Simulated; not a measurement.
```json
{"subject": "Lattice dynamics of Li3LaIn2 (built on the sites of a database entry of Li3LaBi2)", "lattice_ang": [[4.9035, -0.0, 0.0], [-2.4517, 4.2465, -0.0], [0.0, -0.0, 6.5932]], "atoms": [["Li", 0.3333, 0.6667, 0.6753], ["Li", 0.6667, 0.3333, 0.3247], ["Li", 1.0, 0.0, 0.5], ["La", 1.0, 0.0, 1.0], ["In", 0.3333, 0.6667, 0.2421], ["In", 0.6667, 0.3333, 0.7579]], "method": "DFT PBEsol, scalar-relativistic, plane waves, PAW", "program": "unnamed code", "settings_of_one_run": "cutoff 420 eV, 9×9×6 k-mesh, 3×3×2 q-mesh, Methfessel-Paxton occupations, smearing width 0.2 eV", "cost": "2 runs, 12 min in all on 8 threads of Arm Neoverse V2, shared host (the runs of this entry)", "notes": "The structure was built from a prototype and need not be the compound’s stable phase. The program’s warnings: eigensolver not converged, phonon interpolation lacks quadrupole term and vibrations at or below zero. With no gap, or one that is small against the smearing, the frequencies hang on the k mesh and the smearing, most of all near Kohn anomalies. Spin-orbit coupling is left out, which can matter for the heavy elements here. A phonon run warned that its eigensolver left some bands unconverged in a pass. The starting cell was built on a prototype and not taken from a measurement, so the phase need not exist. These are harmonic frequencies at zero temperature: anharmonic shifts, linewidths and thermal expansion are left out.", "results": {"space_group_within_0p01_a": "P-3m1", "volume_per_atom": "22.9 Å³", "electronic_character": "no gap on this mesh", "highest_optical_mode_at_the_zone_centre_no_lo_to_term": "308 cm⁻¹", "lowest_optical_zone_centre_mode": "61.5 cm⁻¹", "lowest_mode_on_the_q_mesh_acoustic_modes_at_gamma_apart": "-25.1 cm⁻¹", "highest_frequency_on_the_path_or_at_a_solved_wavevector": "333 cm⁻¹", "imaginary_modes_on_the_3x3x2_q_mesh": "yes"}}
```

[Logs are printed without paths, hosts, clocks, repeated set-up lines and the standing remarks that a program may print on its own settings, such as how far it seeks lower states.]

[Hosts, paths, dates, database ids (printed as entryN), source tags and the programs' standing remarks are cut or masked in the printed files.]
